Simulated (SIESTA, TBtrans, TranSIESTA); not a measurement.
# Pt(111) with the stacking steps - -: electron transport, part 2 of 3

A study of how the conductance of Pt(111) with the stacking steps - - changes with the level of theory. The current runs along the third cell vector; the first and last atoms are layers of the leads.

SIESTA 5.4.2, TranSIESTA 5.4.2 and TBtrans 5.4.2; PBE, numerical atomic orbitals (DZP), PseudoDojo norm-conserving files converted to PSML; other levels are named step by step (the session's first sound run).

So far. Step 2 (Bulk run of the lead): SIESTA lists orbital radii in bohr. The longest on the lead's atoms, 6.39 bohr, is 3.38 Å, so two such orbitals overlap up to 6.77 Å; the nearest atoms of layers two apart are 9.31 Å apart. The projectors of the pseudopotentials let the Hamiltonian reach a little farther than the overlap. Step 3 (Self-consistent junction, 0 V, case PBE, DZP): The open region is not held to a fixed charge; it ends 0.0011 electron over neutrality, which is small.

## Step 4: Transmission at zero bias, case PBE, DZP

This step: PBE, numerical atomic orbitals (DZP), PseudoDojo norm-conserving files converted to PSML; open system by non-equilibrium Green functions (TBtrans 5.4.2).

With the Hamiltonian fixed, the transmission follows on an energy grid along the real axis; no further self-consistency is needed.

TBT.fdf

```
TS.Voltage 0 eV
%block TBT.k
  18 0 0 0.0
  0 18 0 0.0
  0 0 1 0.0
%endblock TBT.k
%block TBT.Contour.line
  from -1.02 eV to 1.02 eV
  delta 0.04 eV
  method mid-rule
%endblock TBT.Contour.line
TBT.T.Bulk true
TBT.DOS.Gf true
TBT.T.Eig 0
TBT.Elecs.Eta 0.0001 eV
%include DEV.fdf
```

Run with:

```bash
> OMP_NUM_THREADS=1 mpirun -n 8 tbtrans TBT.fdf > dzp.tbt0.out
```

Output:

```text
[set-up: chosen lines alone; mixer, timer, moment and ruler lines and repeats of a warning are left out throughout]
                           *  WELCOME TO TBtrans  *
reinit: Reading from file TBT.fdf
reinit: System Label: DEV
tbt: Number of transport k-points = 164
tbt: Electronic temperature (reference)             =  300.0000 K
tbt: No applied bias
tbt:           >> Electrodes <<
tbt: >> Left
tbt:   Chemical shift                               =    0.000000 eV
tbt:   Electronic temperature                       =  300.000000 K
tbt:   Electrode self-energy imaginary Eta          =  0.1000E-03 eV
tbt: >> Right
tbt:   Chemical shift                               =    0.000000 eV
tbt:   Electronic temperature                       =  300.000000 K
tbt:   Electrode self-energy imaginary Eta          =  0.1000E-03 eV
ts:              >> TBtrans contour <<
 Left principal cell is perfect!
 Right principal cell is perfect!
Region (10): [A]-device
  [ 4 -- 13 ]
  [ 1 -- 3 ]
  [ 4 -- 5 ]
  [ 14 -- 16 ]
  [ 12 -- 13 ]
Region (6): [TRI] device region
tbt: [memory] sum of electrode and sparse: 5.430 MB
tbt: Estimated file size of DEV.TBT.nc: 9.805 MB
[...]
Currents (ensure entire Fermi function window):
Left -> Right, V [V] / I [A]:  0.00000     V /  0.00000     A
Left -> Right, V [V] / P [W]:  0.00000     V /  0.00000     W
```

Wall time 19 s (8 MPI ranks of INTEL XEON PLATINUM 8581C at 2.30GHz (Emerald Rapids), shared host); peak memory 0.37 GiB.

Numbers from this step:

* transmission at the Fermi level: 1.152
* open channels of the lead: 1.717
* conductance: 1.201 G₀
* conductance per area: 1.36e15 S/m²

One spin. Transmission against energy, zero at the Fermi level:

energy (eV), transmission and a bar from the least value:
```
   -1.000       1.29 ###################
   -0.960       1.32 ####################
   -0.880       1.27 ###################
   -0.840       1.22 #################
   -0.800       1.23 ##################
   -0.720       1.29 ###################
   -0.680       1.30 ###################
   -0.640       1.32 ####################
   -0.560       1.41 ######################
   -0.520       1.48 ########################
   -0.440       1.58 ###########################
   -0.400       1.59 ###########################
   -0.360       1.57 ##########################
   -0.280       1.71 ##############################
   -0.240       1.70 ##############################
   -0.200       1.64 ############################
   -0.120       1.38 ######################
   -0.080       1.43 #######################
   -0.040       1.25 ##################
    0.000       1.15 ################
    0.040       1.19 #################
    0.080       1.12 ###############
    0.120       0.99 ###########
    0.200       0.82 #######
    0.240       0.78 ######
    0.280       0.73 #####
    0.360       0.61 ##
    0.400       0.58 #
    0.440       0.55 
    0.520       0.55 
    0.560       0.55 
    0.640       0.56 
    0.680       0.57 #
    0.720       0.58 #
    0.800       0.60 #
    0.840       0.61 ##
    0.880       0.62 ##
    0.960       0.65 ###
    1.000       0.64 ##
```

At the mean Fermi level; k in fractions of b1, b2. Transmission by k, the first 40 of 164 rows:

```tsv
k1	k2	weight	t
-0.4444	3.74e-17	0.006173	2.666
-0.3889	6.84e-18	0.006173	2.188
-0.3333	1.17e-17	0.006173	1.939
-0.2778	1.39e-17	0.006173	1.929
-0.2222	1.87e-17	0.006173	1.856
-0.1667	5.83e-18	0.006173	1.657
-0.1111	9.34e-18	0.006173	1.352
-0.05556	4.67e-18	0.006173	1.142
0	0	0.003086	0.1592
0.5	-3.25e-17	0.003086	1.044
-0.4444	0.05556	0.006173	0.6322
-0.3889	0.05556	0.006173	0.737
-0.3333	0.05556	0.006173	2.638
-0.2778	0.05556	0.006173	1.709
-0.2222	0.05556	0.006173	1.565
-0.1667	0.05556	0.006173	0.6013
-0.1111	0.05556	0.006173	0.8141
-0.05556	0.05556	0.006173	0.9424
0	0.05556	0.006173	1.142
0.05556	0.05556	0.006173	1.142
0.1111	0.05556	0.006173	0.9424
0.1667	0.05556	0.006173	0.814
0.2222	0.05556	0.006173	0.6011
0.2778	0.05556	0.006173	1.565
0.3333	0.05556	0.006173	1.709
0.3889	0.05556	0.006173	2.638
0.4444	0.05556	0.006173	0.7366
0.5	0.05556	0.006173	0.6324
-0.4444	0.1111	0.006173	0.01964
-0.3889	0.1111	0.006173	1.25
-0.3333	0.1111	0.006173	1.011
-0.2778	0.1111	0.006173	1.37
-0.2222	0.1111	0.006173	0.6312
-0.1667	0.1111	0.006173	0.6233
-0.1111	0.1111	0.006173	0.6371
-0.05556	0.1111	0.006173	0.814
0	0.1111	0.006173	1.352
0.05556	0.1111	0.006173	0.9424
0.1111	0.1111	0.006173	1.352
0.1667	0.1111	0.006173	0.8141
```

Mulliken DOS an atom, one spin over height of the atomic layer and energy from the Fermi level.

Values in states/eV, 22 rows by 10 columns, each cell a mean:
```
0.32 0.27 0.22 0.21 0.22 0.28 0.32 0.33 0.31 0.29
0.20 0.22 0.22 0.23 0.23 0.22 0.19 0.18 0.18 0.18
0.15 0.16 0.16 0.18 0.16 0.16 0.14 0.13 0.14 0.15
0.12 0.13 0.14 0.16 0.14 0.13 0.12 0.11 0.11 0.11
0.11 0.11 0.11 0.12 0.11 0.11 0.10 0.11 0.11 0.11
0.09 0.09 0.10 0.10 0.10 0.09 0.09 0.09 0.09 0.09
0.19 0.16 0.14 0.12 0.14 0.16 0.18 0.20 0.22 0.24
0.48 0.40 0.50 0.50 0.50 0.40 0.45 0.48 0.49 0.53
0.64 0.59 0.74 0.70 0.74 0.59 0.60 0.53 0.48 0.47
0.86 0.93 1.03 1.16 1.03 0.93 0.82 0.75 0.73 0.76
1.07 1.08 0.95 0.93 0.95 1.08 1.01 1.05 1.07 1.22
1.11 1.10 1.03 1.00 1.03 1.10 1.05 1.12 1.09 1.13
1.16 1.08 1.04 1.05 1.03 1.08 1.10 1.08 1.12 1.16
1.01 0.91 0.95 0.91 0.95 0.91 0.96 0.96 0.98 1.03
0.75 0.77 0.84 0.88 0.84 0.77 0.71 0.69 0.67 0.69
0.80 0.79 0.84 0.87 0.84 0.79 0.76 0.77 0.77 0.84
0.80 0.74 0.68 0.74 0.68 0.74 0.77 0.80 0.82 0.88
0.64 0.71 0.65 0.79 0.65 0.71 0.62 0.65 0.67 0.68
0.44 0.60 0.53 0.65 0.53 0.60 0.43 0.43 0.47 0.45
0.46 0.58 0.53 0.61 0.53 0.58 0.45 0.49 0.47 0.48
0.66 0.60 0.61 0.59 0.61 0.60 0.64 0.68 0.65 0.67
0.77 0.71 0.73 0.70 0.72 0.71 0.74 0.77 0.76 0.82
```
Columns: height of the atomic layer (Å) from 8.02 to 28.7; rows upwards: energy from the Fermi level (eV) from -1 to 1.

One spin. Open channels of the lead against energy, zero at the Fermi level:

```tsv
energy (eV)	open channels of the lead
-1.000	1.68
-0.960	1.80
-0.880	1.68
-0.840	1.59
-0.800	1.57
-0.720	1.52
-0.680	1.55
-0.640	1.59
-0.560	1.68
-0.520	1.76
-0.440	1.89
-0.400	1.85
-0.360	1.76
-0.280	1.98
-0.240	2.07
-0.200	2.04
-0.120	1.94
-0.080	1.95
-0.040	1.84
0.000	1.72
0.040	1.75
0.080	1.62
0.120	1.36
0.200	1.14
0.240	1.05
0.280	1.01
0.360	0.768
0.400	0.750
0.440	0.583
0.520	0.583
0.560	0.620
0.640	0.620
0.680	0.620
0.720	0.657
0.800	0.694
0.840	0.694
0.880	0.694
0.960	0.768
1.000	0.731
```

One spin; device region. The density of states, device by energy, zero at the Fermi level; read off at these points:

```tsv
energy (eV)	density of states, device (states/eV)
-1.000	7.40
-0.960	7.62
-0.880	6.31
-0.840	5.66
-0.800	4.91
-0.720	4.66
-0.680	4.99
-0.640	7.33
-0.560	6.90
-0.520	6.81
-0.480	8.90
-0.440	8.66
-0.400	7.59
-0.360	7.15
-0.280	8.85
-0.240	9.98
-0.200	9.49
-0.120	11.6
-0.080	10.8
-0.040	10.8
0.000	10.5
0.040	10.5
0.080	10.2
0.120	10.3
0.200	6.58
0.240	4.83
0.280	7.90
0.360	2.60
0.400	2.46
0.440	0.935
0.520	0.905
0.560	1.02
0.640	1.16
0.680	1.24
0.720	1.34
0.800	1.61
0.840	1.78
0.880	1.84
0.960	3.63
1.000	1.97
```

The conductance is 1.20 G0. By hand: With G0 = 2e²/h = 77.48 µS, G = 1.20 × 77.48 µS = 93.1 µS, a resistance of 10.7 kΩ a cell. Per area that is a resistance of 7.3e-4 Ω µm², or 0.232 fΩ m² once the contact resistance of the lead's 1.758 channels (thermal mean) is taken off.

## Step 5: The junction at zero bias, case periodic cell

This step: PBE, numerical atomic orbitals (DZP), PseudoDojo norm-conserving files converted to PSML; periodic run of the junction (SIESTA 5.4.2).

Changed here: periodic cell. A periodic run needs no contour and no self-energies in its cycle; at zero bias it agrees with the open one where the leads screen well.

DEV.fdf

```
SystemLabel DEV
NumberOfAtoms 16
NumberOfSpecies 1
%block ChemicalSpeciesLabel
  1 78 Pt
%endblock ChemicalSpeciesLabel
LatticeConstant 1.0 Ang
%block LatticeVectors
  2.807214 0.000000 0.000000
  1.403607 2.431119 0.000000
  0.000000 0.000000 36.673289
%endblock LatticeVectors
AtomicCoordinatesFormat Ang
%block AtomicCoordinatesAndAtomicSpecies
  0.000000 0.000000 1.146040 1
  1.403607 0.810373 3.438121 1
  2.807214 1.620746 5.730201 1
  0.000000 0.000000 8.022282 1
  1.403607 0.810373 10.314363 1
  2.807214 1.620746 12.606443 1
  1.403607 0.810373 14.898524 1
  0.000000 0.000000 17.190604 1
  1.403607 0.810373 19.482685 1
  2.807214 1.620746 21.774765 1
  0.000000 0.000000 24.066846 1
  1.403607 0.810373 26.358927 1
  2.807214 1.620746 28.651007 1
  0.000000 0.000000 30.943088 1
  1.403607 0.810373 33.235168 1
  2.807214 1.620746 35.527249 1
%endblock AtomicCoordinatesAndAtomicSpecies
XC.Functional GGA
XC.Authors PBE
PAO.BasisSize DZP
PAO.EnergyShift 0.01 Ry
PAO.SplitNorm 0.15
Mesh.Cutoff 300 Ry
ElectronicTemperature 300 K
Spin non-polarized
MaxSCFIterations 200
SCF.MustConverge true
SCF.DM.Tolerance 0.0001
SCF.H.Tolerance 0.001 eV
SCF.Mixer.Method Pulay
SCF.Mixer.Weight 0.05
SCF.Mixer.History 10
WriteMullikenPop 1
%block kgrid.MonkhorstPack
  10 0 0 0.0
  0 10 0 0.0
  0 0 2 0.0
%endblock kgrid.MonkhorstPack
%block TS.Elecs
  Left
  Right
%endblock TS.Elecs
%block TS.Elec.Left
  HS ELEC.TSHS
  DM-init bulk
  chemical-potential Left
  semi-inf-direction -A3
  electrode-position 1
  bulk true
  Eta 0.0001 eV
  Out-of-core true
  tbt.Out-of-core false
%endblock TS.Elec.Left
%block TS.Elec.Right
  HS ELEC.TSHS
  DM-init bulk
  chemical-potential Right
  semi-inf-direction +A3
  electrode-position end -1
  bulk true
  Eta 0.0001 eV
  Out-of-core true
  tbt.Out-of-core false
%endblock TS.Elec.Right
%block TS.ChemPots
  Left
  Right
%endblock TS.ChemPots
%block TS.ChemPot.Left
  mu V/2
  contour.eq
    begin
      C-Left
      T-Left
    end
%endblock TS.ChemPot.Left
%block TS.Contour.C-Left
  part circle
  from -120.0 eV + V/2 to -10 kT + V/2
  points 40
  method g-legendre
%endblock TS.Contour.C-Left
%block TS.Contour.T-Left
  part tail
  from prev to inf
  points 10
  method g-fermi
%endblock TS.Contour.T-Left
%block TS.ChemPot.Right
  mu -V/2
  contour.eq
    begin
      C-Right
      T-Right
    end
%endblock TS.ChemPot.Right
%block TS.Contour.C-Right
  part circle
  from -120.0 eV - V/2 to -10 kT - V/2
  points 40
  method g-legendre
%endblock TS.Contour.C-Right
%block TS.Contour.T-Right
  part tail
  from prev to inf
  points 10
  method g-fermi
%endblock TS.Contour.T-Right
TS.Elecs.Neglect.Principal true
TS.Contours.Eq.Pole 2.5 eV
%block TS.Contours.nEq
  neq
%endblock TS.Contours.nEq
%block TS.Contour.nEq.neq
  part line
  from -|V|/2 - 5 kT to |V|/2 + 5 kT
  delta 0.02 eV
  method mid-rule
%endblock TS.Contour.nEq.neq
Diag.ParallelOverK true
SaveElectrostaticPotential true
DM.UseSaveDM true
SolutionMethod diagon
TS.HS.Save true
```

Run with:

```bash
> OMP_NUM_THREADS=1 mpirun -n 8 siesta DEV.fdf > periodic.scf0.out
```

Output:

```text
[...]
initatomlists: Number of atoms, orbitals, and projectors:     16   304   512
siesta: k-grid: Number of k-points = 116
Attempting to read DM from file... Failed...
InitMesh: MESH = 30 x 30 x 384 = 345600
[...]
iscf     Eharris(eV)        E_KS(eV)     FreeEng(eV)     dDmax    Ef(eV) dHmax(eV)
[...]
scf:   28   -56839.536902   -56839.536902   -56839.601975  0.000023 -2.036609  0.002528
   scf:   29   -56839.536907   -56839.536905   -56839.601976  0.000042 -2.036468  0.001555
   scf:   30   -56839.536907   -56839.536906   -56839.601976  0.000014 -2.036413  0.001076
   scf:   31   -56839.536907   -56839.536906   -56839.601976  0.000006 -2.036396  0.000765
[...]
SCF Convergence by DM+H criterion
max |DM_out - DM_in|         :     0.0000056161
max |H_out - H_in|      (eV) :     0.0007653990
SCF cycle converged after 31 iterations
siesta:         Total =  -56839.536906
siesta:         Fermi =      -2.036396
Job completed
```

The job ended after 40 s (8 MPI ranks; peak memory 1.7 GiB).

Counted from each run's Fermi level, the end layer's on-site energies lie 0.0061 eV from those of the bulk electrode, a small step on average.

## Step 6: T(E) at 0 V, case periodic cell

This step: PBE, numerical atomic orbitals (DZP), PseudoDojo norm-conserving files converted to PSML; Hamiltonian of the periodic cell between leads' self-energies (TBtrans 5.4.2).

TBT.fdf: that of step 4 with these lines changed.

```diff
@@ -1,2 +1,3 @@
 TS.Voltage 0 eV
+TBT.HS DEV.TSHS
 %block TBT.k
```

Run with:

```bash
> OMP_NUM_THREADS=1 mpirun -n 8 tbtrans TBT.fdf > periodic.tbt0.out
```

Output:

```text
[set-up: chosen lines alone; mixer, timer, moment and ruler lines and repeats of a warning are left out throughout]
                           *  WELCOME TO TBtrans  *
reinit: Reading from file TBT.fdf
reinit: System Label: DEV
tbt: Number of transport k-points = 164
tbt: Electronic temperature (reference)             =  300.0000 K
tbt: No applied bias
tbt:           >> Electrodes <<
tbt: >> Left
tbt:   Chemical shift                               =    0.000000 eV
tbt:   Electronic temperature                       =  300.000000 K
[...]
tbt:   Electronic temperature                       =  300.000000 K
tbt:   Electrode self-energy imaginary Eta          =  0.1000E-03 eV
ts:              >> TBtrans contour <<
 Left principal cell is perfect!
 Right principal cell is perfect!
Region (10): [A]-device
  [ 4 -- 13 ]
  [ 1 -- 3 ]
  [ 4 -- 5 ]
  [ 14 -- 16 ]
  [ 12 -- 13 ]
Region (6): [TRI] device region
tbt: [memory] sum of electrode and sparse: 5.430 MB
tbt: Estimated file size of DEV.TBT.nc: 9.805 MB
[...]
Currents (ensure entire Fermi function window):
Left -> Right, V [V] / I [A]:  0.00000     V /  0.00000     A
Left -> Right, V [V] / P [W]:  0.00000     V /  0.00000     W
```

Wall time 18 s (8 MPI ranks); peak memory 0.37 GiB.

One spin. The transmission by energy, zero at the Fermi level:

```tsv
energy (eV)	transmission
-1.000	1.29
-0.920	1.25
-0.800	1.24
-0.720	1.29
-0.600	1.37
-0.520	1.49
-0.440	1.58
-0.320	1.56
-0.240	1.70
-0.160	1.56
-0.040	1.25
0.000	1.14
0.040	1.18
0.160	0.853
0.240	0.780
0.320	0.665
0.440	0.545
0.520	0.551
0.600	0.558
0.720	0.581
0.800	0.596
0.920	0.624
1.000	0.639
```

The conductance is 1.20 G0, 0.52 % under that of the case PBE, DZP. Per area that is a resistance of 7.4e-4 Ω µm², or 0.236 fΩ m² once the contact resistance of the lead's 1.758 channels (thermal mean) is taken off.

## Step 7: The junction at zero bias, case two zetas on s and p semicore shells

This step: PBE, numerical atomic orbitals (DZP), PseudoDojo norm-conserving files converted to PSML; open system by non-equilibrium Green functions (TranSIESTA 5.4.2).

Changed here: two zetas on s and p semicore shells. A second zeta on the semicore shells lowers the energy and can shift d bands. The electrode was run again at this level first.

DEV.fdf: that of step 5 with these lines changed.

```diff
@@ -41,4 +41,6 @@
 SCF.MustConverge true
-SCF.DM.Tolerance 0.0001
-SCF.H.Tolerance 0.001 eV
+SCF.DM.Tolerance 0.002
+SCF.H.Tolerance 0.03 eV
+TS.SCF.DM.Tolerance 0.0001
+TS.SCF.H.Tolerance 2.205e-04 Ry
 SCF.Mixer.Method Pulay
@@ -47,2 +49,13 @@
 WriteMullikenPop 1
+%block PAO.Basis
+Pt 4
+  n=5 0 2
+    0.0 0.0
+  n=6 0 2 P 1
+    0.0 0.0
+  n=5 1 2
+    0.0 0.0
+  n=5 2 2
+    0.0 0.0
+%endblock PAO.Basis
 %block kgrid.MonkhorstPack
@@ -136,3 +149,5 @@
 DM.UseSaveDM true
-SolutionMethod diagon
-TS.HS.Save true
+SolutionMethod transiesta
+TS.Voltage 0 eV
+TS.SCF.dQ.Converge false
+TS.Contours.nEq.Eta 0.005 eV
```

Run with:

```bash
> OMP_NUM_THREADS=1 mpirun -n 8 siesta DEV.fdf > semicore.scf0.out
```

Output:

```text
[...]
initatomlists: Number of atoms, orbitals, and projectors:     16   368   512
siesta: k-grid: Number of k-points = 116
ts: Voltage                                         =    0.0000 Volts
Attempting to read DM, EDM from TSDE file... Failed...
Attempting to read DM from file... Failed...
InitMesh: MESH = 30 x 30 x 384 = 345600
[...]
iscf     Eharris(eV)        E_KS(eV)     FreeEng(eV)     dDmax    Ef(eV) dHmax(eV)
[...]
ts-scf:   15   -64229.600412   -64229.562261   -64229.562261  0.000410 -3.215145  0.036931
[...]
ts-scf:   17   -64229.542622   -64229.547049   -64229.547049  0.000028 -3.215145  0.004074
ts-q:   179.635    53.635     0.366    53.635     0.365  0.935E-03
ts-scf:   18   -64229.525766   -64229.536450   -64229.536450  0.000063 -3.215145  0.002063
[...]
SCF Convergence by DM+H criterion
max |DM_out - DM_in|         :     0.0000625870
max |H_out - H_in|      (eV) :     0.0020631657
     Q(TS) - Q(dev)          :     0.0009351773
SCF cycle converged after 18 iterations
Total charge                  [Q]  :    288.00094
Excess charge                [dQ]  :  9.35177E-04
siesta:         Total =  -56842.373510
siesta:         Fermi =      -3.215145
Job completed
```

Elapsed: 80 s, on 8 MPI ranks; peak memory 1.7 GiB.

The open region is not held to a fixed charge; it ends 9.3e-4 electron over neutrality, which is small.

## Step 8: Transmission at zero bias, case two zetas on s and p semicore shells

This step: PBE, numerical atomic orbitals (DZP), PseudoDojo norm-conserving files converted to PSML; open system by non-equilibrium Green functions (TBtrans 5.4.2).

TBT.fdf: that of step 6 with these lines changed.

```diff
@@ -1,3 +1,2 @@
 TS.Voltage 0 eV
-TBT.HS DEV.TSHS
 %block TBT.k
```

Run with:

```bash
> OMP_NUM_THREADS=1 mpirun -n 8 tbtrans TBT.fdf > semicore.tbt0.out
```

Output:

```text
[set-up: chosen lines alone; mixer, timer, moment and ruler lines and repeats of a warning are left out throughout]
                           *  WELCOME TO TBtrans  *
reinit: Reading from file TBT.fdf
reinit: System Label: DEV
tbt: Number of transport k-points = 164
tbt: Electronic temperature (reference)             =  300.0000 K
tbt: No applied bias
tbt:           >> Electrodes <<
tbt: >> Left
tbt:   Chemical shift                               =    0.000000 eV
tbt:   Electronic temperature                       =  300.000000 K
[...]
tbt:   Electronic temperature                       =  300.000000 K
tbt:   Electrode self-energy imaginary Eta          =  0.1000E-03 eV
ts:              >> TBtrans contour <<
 Left principal cell is perfect!
 Right principal cell is perfect!
Region (10): [A]-device
  [ 4 -- 13 ]
  [ 1 -- 3 ]
  [ 4 -- 5 ]
  [ 14 -- 16 ]
  [ 12 -- 13 ]
Region (6): [TRI] device region
tbt: [memory] sum of electrode and sparse: 6.070 MB
tbt: Estimated file size of DEV.TBT.nc: 11.847 MB
[...]
Currents (ensure entire Fermi function window):
Left -> Right, V [V] / I [A]:  0.00000     V /  0.00000     A
Left -> Right, V [V] / P [W]:  0.00000     V /  0.00000     W
```

It took 27 s on 8 MPI ranks; peak memory 0.38 GiB.

One spin. Table of transmission by energy, zero at the Fermi level:

```tsv
energy (eV)	transmission
-1.000	1.28
-0.960	1.28
-0.880	1.26
-0.840	1.22
-0.800	1.23
-0.720	1.27
-0.680	1.29
-0.640	1.32
-0.560	1.42
-0.520	1.48
-0.440	1.58
-0.400	1.58
-0.360	1.56
-0.280	1.69
-0.240	1.70
-0.200	1.67
-0.120	1.39
-0.080	1.43
-0.040	1.27
0.000	1.19
0.040	1.20
0.080	1.12
0.120	1.01
0.200	0.866
0.240	0.790
0.280	0.740
0.360	0.612
0.400	0.591
0.440	0.546
0.520	0.551
0.560	0.555
0.640	0.566
0.680	0.574
0.720	0.588
0.800	0.599
0.840	0.612
0.880	0.613
0.960	0.632
1.000	0.633
```

The conductance is 1.22 G0, 1.8 % over that of the case PBE, DZP. Per area that is a resistance of 7.2e-4 Ω µm², or 0.225 fΩ m² once the contact resistance of the lead's 1.781 channels (thermal mean) is taken off.

(Continued in part 3 of 3.)

[Logs are printed without paths, hosts, clocks, repeated set-up lines and the standing remarks that a program may print on its own settings, such as how far it seeks lower states.]

[Hosts, paths, dates, database ids (printed as entryN), source tags and the programs' standing remarks are cut or masked in the printed files.]

[The hand estimate by Mott's formula is printed only where it lies within 25 % of the full integral.]
